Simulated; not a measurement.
# Sr3EuAl8Si8 (Eu on 25 % of the Sr sites, one arrangement): which shell does photoemission see at 150 and 1253.6 eV? (PBE)

The valence band of Sr3EuAl8Si8 (Eu on 25 % of the Sr sites, one arrangement) mixes several shells. Work out by hand which one leads the spectrum's area at each photon energy.

Filled states come from the projected DOS of the program (PBE+U, plane waves); cross sections σ and asymmetry parameters β are those of free atoms in a Dirac–Hartree–Slater calculation. A shell's area is states × σ × angular factor, which is 1 + β·P₂(cos θ) for linear light, with θ = 54.7° from the polarisation and P₂ = 0.001.

**At 150 eV** (states counted from 21.1 eV below the zero; other shells add 0.51 to the products' sum of 7.14):

| shell | filled states a cell | cross section (Mb an electron) | β | angular factor | product | share by hand (%) | share in the simulated spectrum (%) |
| --- | --- | --- | --- | --- | --- | --- | --- |
| Eu 5p | 5.85 | 0.0309 | 0.03 | 1.00 | 0.181 | 3 | 3 |
| Eu 4f | 6.98 | 0.615 | 0.44 | 1.00 | 4.3 | 60 | 60 |
| Si 3s | 10.28 | 0.0407 | 2.00 | 1.00 | 0.419 | 6 | 6 |
| Si 3p | 27.14 | 0.0341 | 1.60 | 1.00 | 0.926 | 13 | 13 |
| Sr 4p | 17.54 | 0.0459 | 0.76 | 1.00 | 0.807 | 11 | 11 |

**At 1253.6 eV** (states counted from 21.1 eV below the zero; other shells add 0.0066 to the products' sum of 0.104):

```
shell  filled states a cell  cross section (Mb an electron)     β  angular factor  product  share by hand (%)  share in the simulated spectrum (%)
Eu 5p                  5.85                         0.00232  1.69            1.00   0.0136                 13                                   13
Eu 4f                  6.98                         0.00406  1.07            1.00   0.0284                 27                                   27
Si 3s                 10.28                        0.000784  2.00            1.00  0.00807                  8                                    8
Si 3p                 27.14                         0.00015  1.07            1.00  0.00409                  4                                    4
Sr 4p                 17.54                         0.00249  1.66            1.00   0.0438                 42                                   42
```

Eu 4f leads at 150 eV and Sr 4p at 1253.6 eV. Between the two energies σ of Eu 4f changes by a factor 0.0066 and that of Sr 4p by 0.054, so their ratio moves 8.2-fold in favour of the second. The simulated spectrum uses the same rule on the energy-resolved DOS, so the two share columns agree within a few points.

Only crystals where the two columns agree within 4 points and the lead is clear are worked in this form. Free-atom cross sections ignore the solid's final states, no escape depth or background enters, and the count of states a shell hangs on the projection.

Run times and hardware (PBE+U, spin-polarised, Sr3EuAl8Si8, 20 atoms, k-mesh 6×6×6, cutoff 420 eV), all on 8 threads of Intel Xeon at 2.60GHz (Ice Lake), shared host:

| run | wall time |
| --- | --- |
| relaxation of atoms | 2.9 min |
| SCF, states at listed k-points, fields at the nuclei and DOS | 2.3 min |

[Logs are printed without paths, hosts, clocks, repeated set-up lines and the standing remarks that a program may print on its own settings, such as how far it seeks lower states.]
